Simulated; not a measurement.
# Ionisation potential and electron affinity of AlN (honeycomb monolayer)

How far do hybrids and GW move each band edge of AlN (honeycomb monolayer) on an absolute scale?

Main program and level: unnamed code; density functionals and G0W0, plane waves, PAW, Coulomb interaction cut off across the vacuum.

### 1. Set-up

The cell holds 2 atoms: 1 Al and 1 N. Cell: a = 3.110 Å, b = 3.110 Å, c = 23.200 Å, α = 90.0°, β = 90.0°, γ = 120.0°. Vacuum lies along c.

The structure was relaxed with PBEsol-D3(BJ). The runs that relaxed it are not among those shown. The Coulomb interaction is cut off across the vacuum.

### 2. PBEsol, 9×9×1 mesh

Levels along a band path, at the cheap level, show where the edges lie and whether the meshes to come will hold them.

This step: DFT, PBEsol, plane waves, PAW; PAW set soft_1.

input.yaml reads:

```yaml
crystal:
  lattice:
    - [3.1095289585, 0.0, 0.0]
    - [-1.5547644792, 2.6929310718, 0.0]
    - [0.0, 0.0, 23.2]
  atoms:
    - { symbol: Al, position: [0.3333333333, 0.6666666667, 0.5] }
    - { symbol: "N", position: [0.6666666667, 0.3333333333, 0.5] }
  periodic: [true, true, false]
kpoints:
  mp_grid: { grid: [9, 9, 1] }
  band_path:
    path:
      - [0, 0, 0]
      - [0.5, 0, 0]
      - [0.3333333333333, 0.3333333333333, 0]
      - [0, 0, 0]
    npoints: 10
hamiltonian:
  xc: pbesol
  pseudopotentials: { kind: paw, paw: { folder: soft_1 }, xc_functional: pbe }
scf:
  occupations: { method: fermi_dirac, width: 0.02 }
  n_extra_bands: 4
output:
  eigenvalues: true
  write_density: true
  write_potential: true
  elf: true
  volumetric_format: npy
```

Run with:

```console
> dft run input.yaml --threads 8 --pin off --max-ram 17510MiB --backend cpu --events-out ev --progress --plain --runs-dir out
```

Numbers of over 12 decimals in the logs are rounded to 6 here.

What it wrote:

```text
scf.n_extra_bands = 4 over 4 filled bands (N_el = 8.0): the run solves 8 bands
Engine: dft, aarch64-unknown-linux-gnu
Pseudopotentials: kind: paw
Pseudopotential: Al, paw, valence charge 3, recommended cutoff 420 eV (normal), soft_1/Al.paw
Pseudopotential: N, paw, valence charge 5, recommended cutoff 420 eV (normal), soft_1/N.paw
Functional definition: PBEsol
  exchange = pbesol_x
  correlation = pbesol_c
Crystal: 2 atoms, lattice volume = 194.271 Å³
Basis set: ecut = 420 eV, 3761 PW (Γ)
Bands: 8, of which v1, the nominal top of the filled ones, is band 4 counted from 1 (3 counted from 0)
Symmetry: 12 space group operations
Space group: P-6m2 (ITA 187), of the structure as read, at distance tolerance 5.8e-5 Å
k-points: 12 of 81 (time reversal used)
Non-local potential: Al, projectors of the file, l = 0: 2, l = 1: 2, l = 2: 1
Non-local potential: N, projectors of the file, l = 0: 2, l = 1: 2, l = 2: 1
PAW form: soft (Blöchl's): semilocal exchange-correlation on the pseudo side does not see the compensation charge
PAW frozen core: Al, regenerated for the run's functional, and the local potential with it (the file was generated under x = pbe(κ = 0.804, μ = 0.219515), c = pbe(β = 0.066725))
PAW frozen core: N, regenerated for the run's functional, and the local potential with it (the file was generated under x = pbe(κ = 0.804, μ = 0.219515), c = pbe(β = 0.066725))
PAW one-centre angular grid: Al, 110 points (default); XC on 64 Gauss nodes
PAW one-centre angular grid: N, 110 points (default); XC on 64 Gauss nodes
Initial density: superposition of atomic densities (neutral atoms: chi_scale 0, normalization atom)
Initial wavefunctions: pseudopotential atomic-orbital guess
Functional: x = pbesol(κ = 0.804, μ = 0.123457), c = pbesol(β = 0.046)
SCF iter   1: F=—  HF=-908.533042 eV  |F-HF|=—  |Δ(HF+E_count)|=         —  Δρ=6.66e-2  dr2=1.21e1  ethr=3.10e-3  ⟨swp⟩=10.7  Hψ=1251  notcnv=0
preconditioner: auto → none  [insulator: Δε(μ)=6.087 eV  Ē_g=15.243 eV  σ=0.020 eV  W_gap=1.00  n_scr=10 (ndim 8)  ℏωp=7.5 eV  f_vac=0.744  D(μ)=0.00/eV (n_scr^D=0)  ε∞_Penn≈1.2]
SCF iter   2: F=—  HF=-905.676149 eV  |F-HF|=—  |Δ(HF+E_count)|=    2.86e0  Δρ=4.66e-2  dr2=3.23e0  ethr=3.10e-3  ⟨swp⟩=5.0  Hψ=439  notcnv=0
SCF iter   3: F=—  HF=-904.814217 eV  |F-HF|=—  |Δ(HF+E_count)|=   8.62e-1  Δρ=1.04e-2  dr2=1.55e-1  ethr=3.10e-3  ⟨swp⟩=3.3  Hψ=314  notcnv=0
SCF iter   4: F=—  HF=-904.772629 eV  |F-HF|=—  |Δ(HF+E_count)|=   4.16e-2  Δρ=2.48e-3  dr2=2.07e-2  ethr=1.93e-3  ⟨swp⟩=4.7  Hψ=280  notcnv=0
SCF iter   5: F=—  HF=-904.766659 eV  |F-HF|=—  |Δ(HF+E_count)|=   5.97e-3  Δρ=8.95e-4  dr2=2.69e-3  ethr=2.59e-4  ⟨swp⟩=3.4  Hψ=234  notcnv=0
SCF iter   6: F=—  HF=-904.765884 eV  |F-HF|=—  |Δ(HF+E_count)|=   7.75e-4  Δρ=8.73e-5  dr2=1.17e-5  ethr=3.36e-5  ⟨swp⟩=4.1  Hψ=216  notcnv=0
SCF iter   7: F=—  HF=-904.765881 eV  |F-HF|=—  |Δ(HF+E_count)|=   3.41e-6  Δρ=4.21e-5  dr2=4.96e-6  ethr=1.46e-7  ⟨swp⟩=3.2  Hψ=181  notcnv=0
SCF iter   8: F=-904.765879 eV  HF=-904.765879 eV  |F-HF|=3.19e-9  |Δ(HF+E_count)|=   1.23e-6  Δρ=1.50e-6  dr2=7.40e-9  ethr=1.25e-9  ⟨swp⟩=5.7  Hψ=792  notcnv=0
SCF 1 converged in 8 iterations: F = -904.765879 eV  dr2 = 7.40e-9
[...]
NSCF: frozen V_eff on 31 k-points
WARN: The output density's exchange-correlation potential varies sharply where the density is thin. Do not read a vacuum level from v_tot or v_xc, or from such a field of the output density. On a cell that repeats whose density bears no net charge and no dipole along the vacuum's axis use v_es (v_loc + v_h of the components); under efield.dipole_correction with no amplitude use v_es + v_field, which holds any externa [...]
SCF converged after 8 iterations
Free energy (F): -904.765879 eV
Harris-Foulkes:  -904.765879 eV  (|F-HF|=3.19e-9)
Internal energy: -904.765879 eV  (E = F + TS)
E sigma→0 (E₀):  -904.765879 eV
Fermi energy:    -3.914756 eV
--- Per-component energies (eV) ---
  E_band       = -81.066770
  E_kinetic    = 153.027156
  E_local      = -3835.035439  (includes V_loc(G=0)·N_el)
  E_nonlocal   = 45.562270
  E_hartree    = 1841.862114
  E_xc         = -96.239936
  E_vxc        = -104.085465  (∫ρ·V_xc dr)
  E_paw        = -580.515707  (= ΣΔE_a)
  E_vpaw       = -24.263921  (= ΣTr[D̂ρ^β])
  E_aug_tail   = 0.000850  (compensation charges beyond the density's cutoff)
  E_ewald      = 1566.525575
  E_core_change = 0.047238  (= ΣΔE_core)
  E_smearing   = -0.000000  (= −TS)
  E_closure    = -0.000000  (closes the sum)
  Σ components = -904.765879   (vs F -904.765879, Δ=0.00e0)
--- Band table (eV; the first three rows and the last of 12) ---
  k-point 0: bands = ["-19.0815", "-7.7204", "-6.1062", "-6.1062", "-2.4254", "-0.3917 (-0.3990°)", "0.1947", "0.7033"]
  k-point 1: bands = ["-18.9464", "-7.5498", "-6.7548", "-6.2040", "-1.9874", "-0.1932 (-0.1986°)", "0.4799", "0.9187"]
  k-point 2: bands = ["-18.5747", "-8.0730", "-7.0669", "-6.4368", "-1.0715", "0.2874 (0.2862°)", "1.2708", "1.5223"]
  k-point 11: bands = ["-17.4474", "-9.2447", "-9.0762", "-5.4180", "0.6531", "2.7722", "2.8607", "3.7446"]
  ° read free of the cell's end (the report's vacuum.weakly_bound_levels)
```

Run time: 1.2 s. Hardware: 8 threads of Arm Neoverse V1, shared host; peak memory 0.47 GiB.

Numbers from this step:

```yaml
filled_bands: 4
gap: 2.993 eV
valence_top_at: K
conduction_bottom_at: Γ
least_direct_gap: 3.681 eV
cell_height: 23.2 Å
thickness_between_outer_atoms: 0 Å
ionisation_potential_top_face: 5.418 eV
electron_affinity_top_face: 2.425 eV
```

The gap is indirect, with the least direct gap 0.69 eV higher.

Table of planar mean of the electrostatic potential energy by height above the sheet's middle:

```
height above the sheet's middle (Å)  planar mean of the electrostatic potential energy (eV)
                               -4.0                                                 -5.2e-4
                               -3.5                                                -0.00220
                               -3.0                                                -0.00949
                               -2.5                                                 -0.0400
                               -2.0                                                  -0.169
                               -1.5                                                  -0.707
                               -1.0                                                   -2.90
                               -0.5                                                   -10.2
                                0.0                                                   -14.2
                                0.5                                                   -10.2
                                1.0                                                   -2.90
                                1.5                                                  -0.707
                                2.0                                                  -0.169
                                2.5                                                 -0.0400
                                3.0                                                -0.00949
                                3.5                                                -0.00220
                                4.0                                                 -5.2e-4
```

### 3. HSE06, 6×6×1 mesh

HSE06 mixes in a quarter of exact exchange at short range. Exchange couples all pairs of k points, which makes a full band path dear, so levels are read on the mesh and at chosen points.

This step: DFT, HSE06, plane waves, PAW; PAW set soft_1.

input.yaml, the sections that differ from step 2:

```yaml
kpoints:
  mp_grid: { grid: [6, 6, 1] }
  band_path:
    path: [[0.0, 0.0, 0.0], [0.5, 0.0, 0.0], [0.3333333333, 0.3333333333, 0.0]]
    npoints: 1
hamiltonian:
  xc: hse06
  pseudopotentials: { kind: paw, paw: { folder: soft_1 } }
scf:
  occupations: { method: fixed }
  n_extra_bands: 4
# crystal, output: as in step 2
```

What it wrote:

```text
[...]
davidson cushion auto → on  (no smearing: the cushion is to keep the highest requested band from converging to the state above it; pin scf.eigensolver.cushion to override)
Crystal: 2 atoms, lattice volume = 194.271 Å³
Basis set: ecut = 420 eV, 3761 PW (Γ)
Bands: 8, of which v1, the nominal top of the filled ones, is band 4 counted from 1 (3 counted from 0)
[... 1 set-up line left out ...]
[...]
k-points: 7 of 36 (time reversal used)
[...]
SCF iter   1: F=—  HF=-927.174300 eV  |F-HF|=—  |Δ(HF+E_count)|=         —  Δρ=6.97e-2  dr2=1.30e1  ethr=1.00e-1  ⟨swp⟩=6.3  Hψ=236  notcnv=0
[...]
SCF iter   6: F=-923.228965 eV  HF=-923.229004 eV  |F-HF|=3.83e-5  |Δ(HF+E_count)|=   2.52e-3  Δρ=2.20e-4  dr2=4.79e-5  ethr=9.06e-5  ⟨swp⟩=4.0  Hψ=179  notcnv=0
SCF 1 stopped early in 6 iterations: F = -923.228965 eV  dr2 = 4.79e-5
[...]
SCF iter   2: F=-923.600390 eV  HF=-923.600390 eV  |F-HF|=3.87e-9  |Δ(HF+E_count)|=   4.74e-8  Δρ=2.24e-6  dr2=1.63e-8  ethr=3.44e-10  ⟨swp⟩=6.0  Hψ=261  notcnv=0  defer=2
SCF 3 converged in 2 iterations: F = -923.600390 eV  dr2 = 1.63e-8
hybrid outer 2: dexx = +8.431e-8 eV, tail = 3.76e-8 eV, Δε = 3.61e-3 eV (about 3.68e-4 eV left of the loop's levels)
NSCF: frozen V_eff on 3 k-points
[...]
hybrid SCF converged: 2 outer / 8 inner (+6 warm-up), last move |dexx| = 8.43e-8 eV, tail = 3.76e-8 eV
Stability not checked: this state was not tested for a lower state beside it, because the functional holds exact exchange (a hybrid, or Hartree-Fock), whose exchange loop this test does not read (fock_operator; see scf.lower_state_search)
Free energy (F): -923.600390 eV
Frozen-core exchange: fock
[...]
Internal energy: -923.600390 eV  (E = F + TS)
E sigma→0 (E₀):  -923.600390 eV
Fermi energy:    -6.060072 eV
[...]
--- Band table (eV; the first three rows and the last of 7) ---
[...]
the weakly bound empty levels are not read free of the cell's end (exact_exchange)
```

The job ended after 8.8 s (8 threads; peak memory 0.86 GiB; 53 s of CPU time).

Numbers from this step:

- gap: 4.063 eV
- valence top at: K
- conduction bottom at: Γ
- least direct gap: 4.858 eV
- cell height: 23.2 Å
- thickness between outer atoms: 0 Å
- ionisation potential (top face): 6.060 eV
- electron affinity (top face): 1.997 eV
- exact-exchange fraction: 0.25

The gap stands +1.07 eV against PBEsol.

### 4. G0W0@PBEsol, 119 bands, 6×6×1 mesh

G0W0 replaces the xc potential by the self-energy, built once from these orbitals. Only a window of levels is corrected, while the sums run over the empty bands that the input names. This step takes PAW set soft_1 files.

This step: G0W0 on PBEsol, plane waves, PAW; PAW set soft_1.

input.yaml reads:

```yaml
crystal:
  lattice:
    - [3.1095289585, 0.0, 0.0]
    - [-1.5547644792, 2.6929310718, 0.0]
    - [0.0, 0.0, 23.2]
  atoms:
    - { symbol: Al, position: [0.3333333333, 0.6666666667, 0.5] }
    - { symbol: "N", position: [0.6666666667, 0.3333333333, 0.5] }
  periodic: [true, true, false]
kpoints:
  mp_grid: { grid: [6, 6, 1] }
hamiltonian:
  xc: pbesol
  pseudopotentials: { kind: paw, paw: { folder: soft_1 }, xc_functional: pbe }
scf:
  occupations: { method: fixed }
gw:
  n_empty_bands: 115
  ecut_chi: 41
  qp_bands: [v2, c2]
  qp_kpoints: band_edges
  screening: { model: contour_deformation }
```

What it wrote:

```text
[...]
Crystal: 2 atoms, lattice volume = 194.271 Å³
Basis set: ecut = 420 eV, 3761 PW (Γ)
Bands: 8, of which v1, the nominal top of the filled ones, is band 4 counted from 1 (3 counted from 0)
[... 1 set-up line left out ...]
[...]
k-points: 7 of 36 (time reversal used)
[...]
1     6      0.0330    -2.3133    -1.2738    -4.3421  0.8891     0.7949     0.7880  root
[...]
6     3     -9.0747   -20.3523     3.9209   -15.1012  0.7381   -10.4621   -10.4049  root
     6     4     -5.4168   -19.5313     2.8476   -15.5872  0.7767    -6.5352    -6.5134  root
     6     5      0.6536    -3.9536    -3.1744    -8.5061  0.8175     2.0673     2.0316  root
     6     6      2.7731    -5.2222    -3.5781   -10.3007  0.7696     4.3618     4.2736  root
[key lines of the parts left out:]
SCF converged after 8 iterations
Free energy (F): -904.765119 eV
Fermi energy:    -5.416839 eV
```

It took 6.1 s on 8 threads; peak memory 1 GiB; 40 s of CPU time.

Numbers from this step:

```
bands summed                                 : 119
plane waves in the screening matrix          : 127
G0W0 gap on the mesh                         : 5.142 eV
k of the valence top                         : 0.3333, 0.3333, 0
k of the conduction bottom                   : 0, 0, 0
starting gap on the mesh                     : 2.992 eV
least direct G0W0 gap on the computed points : 5.712 eV
```

The gap on the mesh goes from 2.99 eV to 5.14 eV, a correction of +2.15 eV. Between the two edge states, bare exchange in place of the xc potential would open the gap by 7.30 eV, and correlation takes back 5.15 eV.

### 5. G0W0@PBEsol, 290 bands, 6×6×1 mesh

Another rung: the empty bands reach about as high as the screening cutoff, so the two stay in balance.

input.yaml: that of step 4 with these lines changed.

```diff
@@ -16,5 +16,6 @@
   occupations: { method: fixed }
+  convergence: { dr2_threshold: 1.0e-10 }
 gw:
-  n_empty_bands: 115
-  ecut_chi: 41
+  n_empty_bands: 286
+  ecut_chi: 75.0
   qp_bands: [v2, c2]
```

What it wrote:

```text
[...]
Crystal: 2 atoms, lattice volume = 194.271 Å³
Basis set: ecut = 420 eV, 3761 PW (Γ)
Bands: 8, of which v1, the nominal top of the filled ones, is band 4 counted from 1 (3 counted from 0)
[... 1 set-up line left out ...]
[...]
k-points: 7 of 36 (time reversal used)
[...]
1     6      0.0328    -2.3125    -1.3397    -4.3410  0.8881     0.7271     0.7216  root
[...]
6     3     -9.0750   -20.3524     3.7107   -15.1012  0.7373   -10.6940   -10.6155  root
     6     4     -5.4168   -19.5313     2.6030   -15.5873  0.7691    -6.7912    -6.7579  root
     6     5      0.6535    -3.9536    -3.2974    -8.5062  0.8161     1.9369     1.9087  root
     6     6      2.7730    -5.2223    -3.7289   -10.3009  0.7669     4.1898     4.1227  root
[key lines of the parts left out:]
SCF converged after 10 iterations
Free energy (F): -904.765119 eV
Fermi energy:    -5.416814 eV
```

It took 27 s on 8 threads; peak memory 2.7 GiB; 3.4 min of CPU time.

Numbers from this step:

- bands summed: 290
- plane waves in the screening matrix: 273
- G0W0 gap on the mesh: 5.378 eV
- k of the valence top: 0.3333, 0.3333, 0
- k of the conduction bottom: 0, 0, 0
- starting gap on the mesh: 2.992 eV
- least direct G0W0 gap on the computed points: 5.987 eV

Against the run with 6×6×1 mesh, 115 empty bands, screening to 41 eV, PAW set soft_1 files, the gap moves by +0.24 eV.

### 6. Edges on one scale

Energies in eV below the vacuum level of the top face. Times are wall times on 8 threads of Arm Neoverse V1, shared host, good to a factor of about two.

```csv
level,mesh,ionisation potential,electron affinity,difference,time
PBEsol,9×9×1,5.42,2.43,2.99,1.2 s
HSE06,6×6×1,6.06,2.00,4.06,8.8 s
"G0W0@PBEsol, 119 bands",6×6×1,6.51,1.37,5.14,6.1 s
"G0W0@PBEsol, 290 bands",6×6×1,6.76,1.38,5.38,27 s
```

### 7. Outcome

```
PBEsol                                           : IP 5.42 eV, EA 2.43 eV
HSE06                                            : IP 6.06 eV, EA 2.00 eV
G0W0@PBEsol, 290 bands (short of the band limit) : IP 6.76 eV, EA 1.38 eV
estimated G0W0 limit                             : IP 6.93 eV, EA 1.39 eV
known limits                                     : not at the basis limit; coarse mesh for a sheet
```

In words: From 119 to 290 bands the ionisation potential grows by +0.24 eV while the gap changes by +0.24 eV. A line in one over the bands estimates limits of 6.93 eV and 1.39 eV. Against PBEsol, G0W0 at that limit moves the valence edge by −1.51 eV and the conduction edge by +1.04 eV. Absolute G0W0 levels, the valence edge above all, usually converge more slowly with bands than the gap, and all values hold for this one mesh. The mesh in the plane is coarse for a sheet; gap and any exciton binding can still move on denser ones.

[Paths, hosts, dates, memory and timing lines, banners, echoed tables and standing remarks are left out of the program output.]

[Logs are printed without paths, hosts, clocks, repeated set-up lines and the standing remarks that a program may print on its own settings, such as how far it seeks lower states.]

[Runs of the session that timed out or met a known fault of the program may be left out.]

[Cells called generated may have been cut or substituted from an entry of the Crystallography Open Database or the Materials Project.]

[Hosts, paths, dates, database ids (printed as entryN), source tags and the programs' standing remarks are cut or masked in the printed files.]
